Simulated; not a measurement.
# Simulated STM of Ni(110)-(2x1)-S added row

Aim: Tersoff-Hamann images and vacuum spectra of Ni(110)-(2x1)-S added row.

Program: an electronic-structure code. Level of theory: plane-wave DFT, LDA, built-in PAW, in the first sound run; inputs show where later runs differ. Results are calculated unless marked as measured.

Report form: the programs' logs are mostly left out.

## (1) Set-up

The cell holds 10 atoms: 9 Ni and 1 S. Cell: a = 3.520 Å, b = 4.978 Å, c = 22.878 Å, α = 90.0°, β = 90.0°, γ = 90.0°. Vacuum lies along c.

## (2) Relaxation

The structure is relaxed first, because levels and dipoles at a surface follow the positions of the outer atoms.

Input file input.yaml:

```yaml
crystal:
  lattice:
    - [3.52, 0.0, 0.0]
    - [0.0, 4.9780317396, 0.0]
    - [0.0, 0.0, 22.8780317396]
  atoms:
    - { symbol: Ni, position: [0.0, 0.0, 0.371535458], spin: 0.7 }
    - { symbol: Ni, position: [0.0, 0.5, 0.371535458], spin: 0.7 }
    - { symbol: Ni, position: [0.5, 0.25, 0.4259329669], spin: 0.7 }
    - { symbol: Ni, position: [0.5, 0.75, 0.4259329669], spin: 0.7 }
    - { symbol: Ni, position: [0.0, 0.0, 0.4803304758], spin: 0.7 }
    - { symbol: Ni, position: [0.0, 0.5, 0.4803304758], spin: 0.7 }
    - { symbol: Ni, position: [0.5, 0.25, 0.5347279846], spin: 0.7 }
    - { symbol: Ni, position: [0.5, 0.75, 0.5347279846], spin: 0.7 }
    - { symbol: Ni, position: [0.0, 0.0, 0.5891254935], spin: 0.7 }
    - { symbol: S, position: [0.5, 0.0, 0.628464542] }
magnetization:
  spin_polarized: true
kpoints:
  mp_grid: { grid: [8, 6, 1] }
hamiltonian:
  xc: lda
scf:
  occupations: { method: fermi_dirac, width: 0.1 }
  convergence: { dr2_threshold: 1.0e-08 }
efield:
  axis: 3
  dipole_correction: true
  ramp_position: 0.97
  ramp_width: 0.06
relax:
  f_tol: 0.015
  max_steps: 90
  constraints: [{ sites: [0, 1, 2, 3] }]
output:
  write_potential: true
  write_density: true
  volumetric_format: npy
```

Started as:

```console
> dft run input.yaml --threads 4 --pin off --max-ram 6144MiB --backend cpu --events-out ev --progress --plain --runs-dir out
```

Elapsed: 6.8 min, on 4 threads of Arm Neoverse V1, shared host; peak memory 1.8 GiB; 27 min of CPU time.

Relaxation path:

```
step  energy less that of the first step (eV)  largest force component (eV/Å)
   1                                   0.0000                          1.6697
   2                                  -0.2661                          1.0639
   3                                  -0.4527                          0.3111
   4                                  -0.4728                          0.2736
   5                                  -0.4764                          0.0148
```

The run keeps the 4 symmetry operations that it works with, so distortions that break them were not tested.

The atoms that moved most (Å):

```
atom     dx      dy      dz  length
 Ni9  0.000   0.000  -0.426   0.426
 S10  0.000   0.000  -0.379   0.379
 Ni5  0.000   0.000  -0.200   0.200
 Ni7  0.000   0.044  -0.113   0.121
 Ni8  0.000  -0.044  -0.113   0.121
 Ni6  0.000   0.000  -0.066   0.066
```

Numbers from this step:

```yaml
energy_at_zero_smearing: -52825.4021 eV
total_moment: 4.560 μB
work_function_upper_face: 5.236 eV
work_function_lower_face: 4.827 eV
dipole_along_the_normal: -0.03955 e·Å
step_between_the_vacuum_levels: 0.4085 eV
```

Site moment by atom:

```
atom  site moment (μB)
 Ni1             0.702
 Ni2             0.763
 Ni3             0.603
 Ni4             0.603
 Ni5             0.590
 Ni6             0.607
 Ni7             0.352
 Ni8             0.352
 Ni9             0.099
 S10             0.015
```

The relaxation took 5 steps and lowered the energy by 0.48 eV; the largest force on the free atoms ends at 0.015 eV/Å.

The work function of the upper face is 5.24 eV.

## (3) Images and spectra

This step: plane-wave DFT, LDA, built-in PAW; Tersoff-Hamann images.

In the Tersoff-Hamann model the current follows the density of the states between the Fermi level and the bias, at the tip's place. That density is a faint tail, so the mesh is dense, empty bands are added and converged tightly, and narrow windows give the spectrum.

Input file input.yaml:

```yaml
crystal:
  lattice:
    - [3.52, 0.0, 0.0]
    - [0.0, 4.9780317396, 0.0]
    - [0.0, 0.0, 22.8780317396]
  atoms:
    - { symbol: Ni, position: [0.0, 0.0, 0.371535458], spin: 0.7 }
    - { symbol: Ni, position: [0.0, 0.5, 0.371535458], spin: 0.7 }
    - { symbol: Ni, position: [0.5, 0.25, 0.4259329669], spin: 0.7 }
    - { symbol: Ni, position: [0.5, 0.75, 0.4259329669], spin: 0.7 }
    - { symbol: Ni, position: [0.0, 0.0, 0.4715931324], spin: 0.7 }
    - { symbol: Ni, position: [0.0, 0.5, 0.4774397806], spin: 0.7 }
    - { symbol: Ni, position: [0.5, 0.258795032, 0.5297892431], spin: 0.7 }
    - { symbol: Ni, position: [0.5, 0.741204968, 0.5297892431], spin: 0.7 }
    - { symbol: Ni, position: [0.0, 0.0, 0.5705241984], spin: 0.7 }
    - { symbol: S, position: [0.5, 0.0, 0.6119093325] }
magnetization:
  spin_polarized: true
kpoints:
  mp_grid: { grid: [18, 12, 1] }
hamiltonian:
  xc: lda
scf:
  occupations: { method: fermi_dirac, width: 0.05 }
  convergence: { dr2_threshold: 1.0e-09 }
  n_extra_bands: 22
efield:
  axis: 3
  dipole_correction: true
  ramp_position: 0.97
  ramp_width: 0.06
output:
  band_densities:
    - { e_range: [-0.1, 0] }
    - { e_range: [-0.5, 0] }
    - { e_range: [-1.0, 0] }
    - { e_range: [0, 0.1] }
    - { e_range: [0, 0.5] }
    - { e_range: [0, 1.0] }
    - { e_range: [-2.0, -1.8] }
    - { e_range: [-1.8, -1.6] }
    - { e_range: [-1.6, -1.4] }
    - { e_range: [-1.4, -1.2] }
    - { e_range: [-1.2, -1.0] }
    - { e_range: [-1.0, -0.8] }
    - { e_range: [-0.8, -0.6] }
    - { e_range: [-0.6, -0.4] }
    - { e_range: [-0.4, -0.2] }
    - { e_range: [-0.2, 0.0] }
    - { e_range: [0.0, 0.2] }
    - { e_range: [0.2, 0.4] }
    - { e_range: [0.4, 0.6] }
    - { e_range: [0.6, 0.8] }
    - { e_range: [0.8, 1.0] }
    - { e_range: [1.0, 1.2] }
    - { e_range: [1.2, 1.4] }
    - { e_range: [1.4, 1.6] }
    - { e_range: [1.6, 1.8] }
    - { e_range: [1.8, 2.0] }
  band_residual_tolerance: 0.0001
  dos: { projected: true, e_range: [-5, 4] }
  write_potential: true
  write_density: true
  volumetric_format: npy
```

Wall time 8.7 min (4 threads); peak memory 5.4 GiB.

Numbers from this step:

```yaml
energy_at_zero_smearing: -52825.3954 eV
total_moment: 4.812 μB
work_function_upper_face: 5.235 eV
work_function_lower_face: 4.835 eV
dipole_along_the_normal: -0.03875 e·Å
decay_constant_at_minus_0p1_v: 1.276 Å⁻¹
decay_constant_at_minus_0p5_v: 1.311 Å⁻¹
decay_constant_at_minus_1_v: 1.345 Å⁻¹
decay_constant_at_plus_0p1_v: 1.369 Å⁻¹
decay_constant_at_plus_0p5_v: 1.284 Å⁻¹
decay_constant_at_plus_1_v: 1.238 Å⁻¹
step_between_the_vacuum_levels: 0.4002 eV
```

Tip height over the top atom over a1 and a2. Constant current at the density 2.213e-07 e/Å^3, sample bias +0.1 V, tip polarisation 0.4 along the up spin.

Ten even steps from '0' (3.52 Å) to '9' (4.20 Å):
```
777888899999999999888877
777788899999999999888777
667777888999999988877776
566667788888888888776666
455556677778887777665555
333445566667776666554433
222233445555555554433222
001122334444444443322110
000112233444444433221100
001122334444444443322110
222233445555555554433222
333445566667776666554433
455556677778887777665555
566667788888888888776666
667777888999999988877776
777788899999999999888777
777888899999999999888877
777888999999999999988877
```
Columns: a1 from 0 to 0.958; rows upwards: a2 from 0 to 0.944.

Tip height over the top atom over a1 and a2. Constant current at the density 1.479e-06 e/Å^3, sample bias +0.5 V.

Ten even steps from '0' (3.59 Å) to '9' (4.21 Å):
```
667778889999999998887776
666777889999999998877766
556667788889998888776665
455566777888888877766555
334455666777777766655443
223334555666666655543332
111223344555555544332211
000112233444444433221100
000012233344444333221000
000112233444444433221100
111223344555555544332211
223334555666666655543332
334455666777777766655443
455566777888888877766555
556667788889998888776665
666777889999999998877766
667778889999999998887776
667778899999999999887776
```
Columns: a1 from 0 to 0.958; rows upwards: a2 from 0 to 0.944.

Tip height over the top atom over a1 and a2. Constant current at the density 1.313e-06 e/Å^3, sample bias -0.5 V.

Values in Å, 12 rows by 16 columns, each cell a mean:
```
4.05 4.06 4.09 4.12 4.16 4.19 4.21 4.22 4.23 4.22 4.20 4.18 4.15 4.12 4.08 4.06
4.00 4.01 4.04 4.07 4.11 4.14 4.16 4.18 4.18 4.17 4.16 4.13 4.10 4.07 4.03 4.01
3.89 3.90 3.94 3.97 4.01 4.03 4.06 4.07 4.08 4.07 4.05 4.03 3.99 3.96 3.92 3.90
3.78 3.79 3.82 3.85 3.89 3.92 3.95 3.96 3.96 3.96 3.94 3.91 3.87 3.84 3.80 3.78
3.62 3.63 3.66 3.70 3.74 3.77 3.79 3.81 3.81 3.80 3.78 3.76 3.72 3.69 3.65 3.63
3.54 3.56 3.59 3.62 3.66 3.69 3.72 3.74 3.74 3.73 3.71 3.69 3.65 3.61 3.57 3.55
3.59 3.60 3.64 3.67 3.71 3.74 3.77 3.78 3.79 3.78 3.76 3.73 3.69 3.66 3.62 3.60
3.71 3.72 3.75 3.79 3.83 3.86 3.88 3.90 3.90 3.89 3.87 3.85 3.81 3.78 3.74 3.72
3.87 3.88 3.91 3.94 3.98 4.01 4.03 4.05 4.05 4.04 4.02 4.00 3.96 3.93 3.89 3.87
3.96 3.98 4.01 4.04 4.08 4.10 4.13 4.14 4.14 4.14 4.12 4.10 4.06 4.03 3.99 3.97
4.04 4.05 4.08 4.11 4.15 4.18 4.20 4.22 4.22 4.21 4.20 4.17 4.14 4.11 4.07 4.05
4.07 4.08 4.11 4.14 4.18 4.20 4.23 4.24 4.24 4.24 4.22 4.20 4.16 4.13 4.09 4.07
```
Columns: a1 from 0 to 0.958; rows upwards: a2 from 0 to 0.944.

Tip height over the top atom over a1 and a2. Constant current at the density 2.118e-06 e/Å^3, sample bias -1 V, tip polarisation 0.4 along the up spin.

Ten even steps from '_' (3.51 Å) to '@' (4.26 Å):
```
########%%%%%%@@@@@@@@@@@@@@@@@@@@@@%%%%%%######
******####%%%%%%%%@@@@@@@@@@@@@@%%%%%%%%####****
********######%%%%%%%%%%%%%%%%%%%%%%######******
++++++++******########%%%%%%########******++++++
========++++++**********************++++++======
::::------======++++++++++++++++++======------::
......::::::------==============------::::::....
________....::::::::----------::::::::....______
__________......::::::::::::::::::......________
________....::::::::----------::::::::....______
......::::::------==============------::::::....
::::------======++++++++++++++++++======------::
========++++++**********************++++++======
++++++++******########%%%%%%########******++++++
********######%%%%%%%%%%%%%%%%%%%%%%######******
******####%%%%%%%%@@@@@@@@@@@@@@%%%%%%%%####****
########%%%%%%@@@@@@@@@@@@@@@@@@@@@@%%%%%%######
########%%%%%%@@@@@@@@@@@@@@@@@@@@@@%%%%%%######
```
Columns: a1 from 0 to 0.958; rows upwards: a2 from 0 to 0.944.

Density over a1 and a2. Constant height 4 Å over the top atom, sample bias -1 V.

Ten even steps from '0' (0.65 × 1e-6 e/Å³) to '9' (4.30 × 1e-6 e/Å³):
```
444556678899999887665544
334455667788888776655443
333344556667776665544333
222233344555555544333222
111122233334443333222111
001111122222222222111110
000000111111111111100000
000000000011111000000000
000000000000000000000000
000000000011111000000000
000000111111111111100000
001111122222222222111110
111122233334443333222111
222233344555555544333222
333344556667776665544333
334455667788888776655443
444556678899999887665544
444556778999999987765544
```
Columns: a1 from 0 to 0.958; rows upwards: a2 from 0 to 0.944.

The local density of states 4 A over the top atom by energy, zero at the Fermi level; values in e/(Å³ eV):

```
energy (eV)  mean over the cell  over S (atom 10)  over Ni (atom 9)
      -1.90              4.6e-7            8.8e-7            4.8e-7
      -1.70              6.3e-7            1.6e-6            5.8e-7
      -1.50              7.3e-7            1.6e-6            7.2e-7
      -1.30              7.6e-7            1.9e-6            7.0e-7
      -1.10              1.1e-6            2.7e-6            9.2e-7
      -0.90              1.5e-6            3.8e-6            1.8e-6
      -0.70              1.1e-6            2.7e-6            1.1e-6
      -0.50              1.4e-6            3.2e-6            1.5e-6
      -0.30              2.1e-6            4.5e-6            2.4e-6
      -0.10              3.7e-6            7.3e-6            4.7e-6
      -0.05              3.5e-6            6.7e-6            4.3e-6
       0.05              1.9e-6            3.5e-6            2.1e-6
       0.10              2.1e-6            3.9e-6            2.1e-6
       0.30              4.4e-6            7.9e-6            4.6e-6
       0.50              4.4e-6            9.1e-6            6.0e-6
       0.70              3.0e-6            5.4e-6            4.3e-6
       0.90              5.5e-6            1.1e-5            7.7e-6
       1.10              4.2e-6            7.5e-6            5.9e-6
       1.30              1.8e-6            2.9e-6            2.1e-6
       1.50              2.9e-6            4.5e-6            2.9e-6
       1.70              4.2e-6            6.5e-6            4.2e-6
       1.90              1.8e-5            2.9e-5            2.3e-5
```

Table of spin polarisation of the vacuum states at 4 A by energy, zero at the Fermi level:

```
energy (eV)  mean over the cell  over S (atom 10)  over Ni (atom 9)
      -1.90              0.0884            -0.178             0.136
      -1.70              -0.296            -0.355            -0.350
      -1.50              0.0559             0.321            -0.287
      -1.30               0.273             0.363             0.267
      -1.10              0.0688            0.0374             0.301
      -0.90              0.0729            0.0659             0.189
      -0.70              -0.106            -0.123           -0.0664
      -0.50              -0.374            -0.368            -0.624
      -0.30              -0.185            -0.243            -0.409
      -0.10               0.734             0.722             0.701
      -0.05               0.744             0.745             0.701
       0.05               0.394             0.295             0.423
       0.10               0.227             0.157             0.332
       0.30              -0.711            -0.683            -0.738
       0.50               0.398             0.436             0.492
       0.70               0.444             0.460             0.538
       0.90              -0.460            -0.521            -0.474
       1.10              -0.519            -0.545            -0.631
       1.30              -0.111            -0.145            -0.236
       1.50               0.153             0.232             0.148
       1.70              0.0152            0.0151            0.0717
       1.90               0.925             0.902             0.947
```

States from -0.5 to 0 eV. The planar mean of the window's density by height over the top atom:

```
height over the top atom (Å)  planar mean of the window's density (e/Å³)
                        1.50                                     0.00103
                        1.75                                      5.3e-4
                        2.00                                      2.7e-4
                        2.25                                      1.4e-4
                        2.50                                      7.1e-5
                        2.75                                      3.6e-5
                        3.00                                      1.9e-5
                        3.25                                      9.5e-6
                        3.50                                      4.9e-6
                        3.75                                      2.5e-6
                        4.00                                      1.3e-6
                        4.25                                      6.8e-7
                        4.50                                      3.6e-7
                        4.75                                      1.9e-7
                        5.00                                      9.8e-8
                        5.25                                      5.2e-8
                        5.50                                      2.7e-8
                        5.75                                      1.4e-8
                        6.00                                      7.6e-9
                        6.25                                      4.0e-9
                        6.50                                      2.1e-9
                        6.75                                      1.1e-9
                        7.00                                     5.7e-10
```

Projected DOS per atom over height of the atomic layer and energy from the Fermi level. Layers: Ni2 Ni2 Ni2 Ni2 Ni S from below.

Values in states/eV, 22 rows by 6 columns, each cell a mean:
```
0.11 0.10 0.10 0.13 0.08 0.07
0.17 0.15 0.12 0.17 0.08 0.10
0.20 0.16 0.13 0.17 0.09 0.12
0.23 0.19 0.15 0.18 0.10 0.13
0.29 0.27 0.16 0.28 0.15 0.28
0.21 0.25 0.15 0.20 0.14 0.16
0.24 0.29 0.24 0.26 0.24 0.26
0.33 0.29 0.33 0.32 0.42 0.47
0.58 0.49 0.61 0.62 0.63 0.72
2.36 1.85 1.90 1.40 0.96 0.76
2.64 1.78 1.87 2.28 1.01 0.44
4.11 3.01 2.73 3.26 1.66 0.36
3.45 2.14 2.25 2.96 2.97 0.35
3.33 2.50 2.51 2.59 2.26 0.34
2.44 2.05 1.83 2.28 1.95 0.35
2.29 2.51 2.00 2.15 2.29 0.35
1.64 2.03 1.66 1.75 2.32 0.36
0.96 1.98 1.80 1.52 1.74 0.26
0.65 1.61 2.19 1.37 1.27 0.51
0.60 1.39 1.84 0.78 0.79 0.53
0.42 0.84 0.85 0.37 0.51 0.68
0.30 0.49 0.42 0.44 0.65 1.08
```
Columns: height of the atomic layer (Å) from 8.5 to 14.0 (not evenly spaced); rows upwards: energy from the Fermi level (eV) from -4.97 to 3.92.

Spin density in the cb plane at fractional x = 0.500, with atoms of Ni and S within 0.2 Å of it.

Ten even steps from '0' (0.0 e/Å³) to '9' (1.9 e/Å³), each cell a mean:
```
00000000000000000000000000000000000000000000
00000000000010000000000000000000000000000000
00000000000471000142000000000000000000000000
00000000000471000152000000000000000000000000
00000000000010000010000000000000000000000000
00000000000000000000000000000000000000000000
00000000000000000000000000000000000000000000
00000000000000000000000000000000000000000000
00000000000230000021000000000000000000000000
00000000000691000163000000000000000000000000
00000000000230000010000000000000000000000000
00000000000000000000000000000000000000000000
00000000000000000000000000000000000000000000
```
Columns run along c (16.0 Å, from fractional 0.24 to 0.94 of the cell), rows up along b (5.0 Å). Atoms in or near the plane, at fractional coordinates: Ni at (0.43, 0.25), Ni at (0.43, 0.75), Ni at (0.53, 0.26), Ni at (0.53, 0.74), S at (0.61, 0.00).

(Continued in part 2 of 2.)

[Logs are printed without paths, hosts, clocks, repeated set-up lines and the standing remarks that a program may print on its own settings, such as how far it seeks lower states.]

[Hosts, paths, dates, database ids (printed as entryN), source tags and the programs' standing remarks are cut or masked in the printed files.]
